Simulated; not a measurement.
Records of electronic-structure calculations.

**Stack of 1T-TiTe2 under Ga2SSe, unshifted in a perpendicular field**

The cell holds 7 atoms: 2 Te, 1 Ti, 1 Se, 2 Ga and 1 S. Cell: a = 3.677 Å, b = 3.677 Å, c = 30.036 Å, α = 90.0°, β = 90.0°, γ = 120.0°. Regions: layer 1: 1T-TiTe2, 3 atoms (2 Te and 1 Ti); layer 2: Ga2SSe, 4 atoms (1 Se, 2 Ga and 1 S). Vacuum lies along c.

```xyz
7
Lattice="3.6767 0.0000 0.0000 -1.8384 3.1841 0.0000 0.0000 0.0000 30.0356" Properties=species:S:1:pos:R:3
Te    1.8384    1.0614    9.0000
Ti    0.0000    0.0000   10.7675
Te    0.0000    2.1227   12.5213
Se    0.0000    2.1227   16.3125
Ga    0.0000    0.0000   17.5367
Ga    0.0000    0.0000   19.9839
S     0.0000    2.1227   21.0356
```

| Item | Value |
| --- | --- |
| method | plane-wave DFT, PBE-D3(BJ), built-in PAW (and 3 further levels or steps) |
| program | unnamed code |
| settings of one run | cutoff 420 eV, 12×12×1 k-mesh, smearing width 0.02585 eV, 2 layers, stack of 1T-TiTe2 under Ga2SSe, unshifted, PAW set soft 2 |
| cost | 11 runs, 13 min in all on 4 threads of Intel Xeon Platinum 8488C (Sapphire Rapids), shared host (the runs of this entry) |
| notes | The program’s warnings: xc potential rough in thin density. There is no gap over 0.03 eV, with or without the field. The main runs have no spin polarisation; a magnetic state could lie lower and would change these results. The field series itself is without spin-orbit coupling. |
| gap without field | none |
| work function, upper face | 4.92 eV |
| step between the vacuum levels | 0.117 eV |
| equivalent conductor thickness, atoms held | 13.1 Å |
| largest split over 2k that stays linear in k at 0 V/Å | 0.563 eV Å |
| largest split over 2k that stays linear in k at -0.2 V/Å | 0.471 eV Å |

The induced dipole equals that of a perfect conductor 13.09 Å thick, while the outer atoms lie 12.04 Å apart. The two faces differ: the vacuum level above lies 0.12 eV higher than the one below.

[Logs are printed without paths, hosts, clocks, repeated set-up lines and the standing remarks that a program may print on its own settings, such as how far it seeks lower states.]

[Hosts, paths, dates, database ids (printed as entryN), source tags and the programs' standing remarks are cut or masked in the printed files.]

[Maps of the electrostatic potential energy from the program leave out the sawtooth potential of an applied field or a dipole correction, so their vacuum need not be flat; planar profiles and work functions include it.]
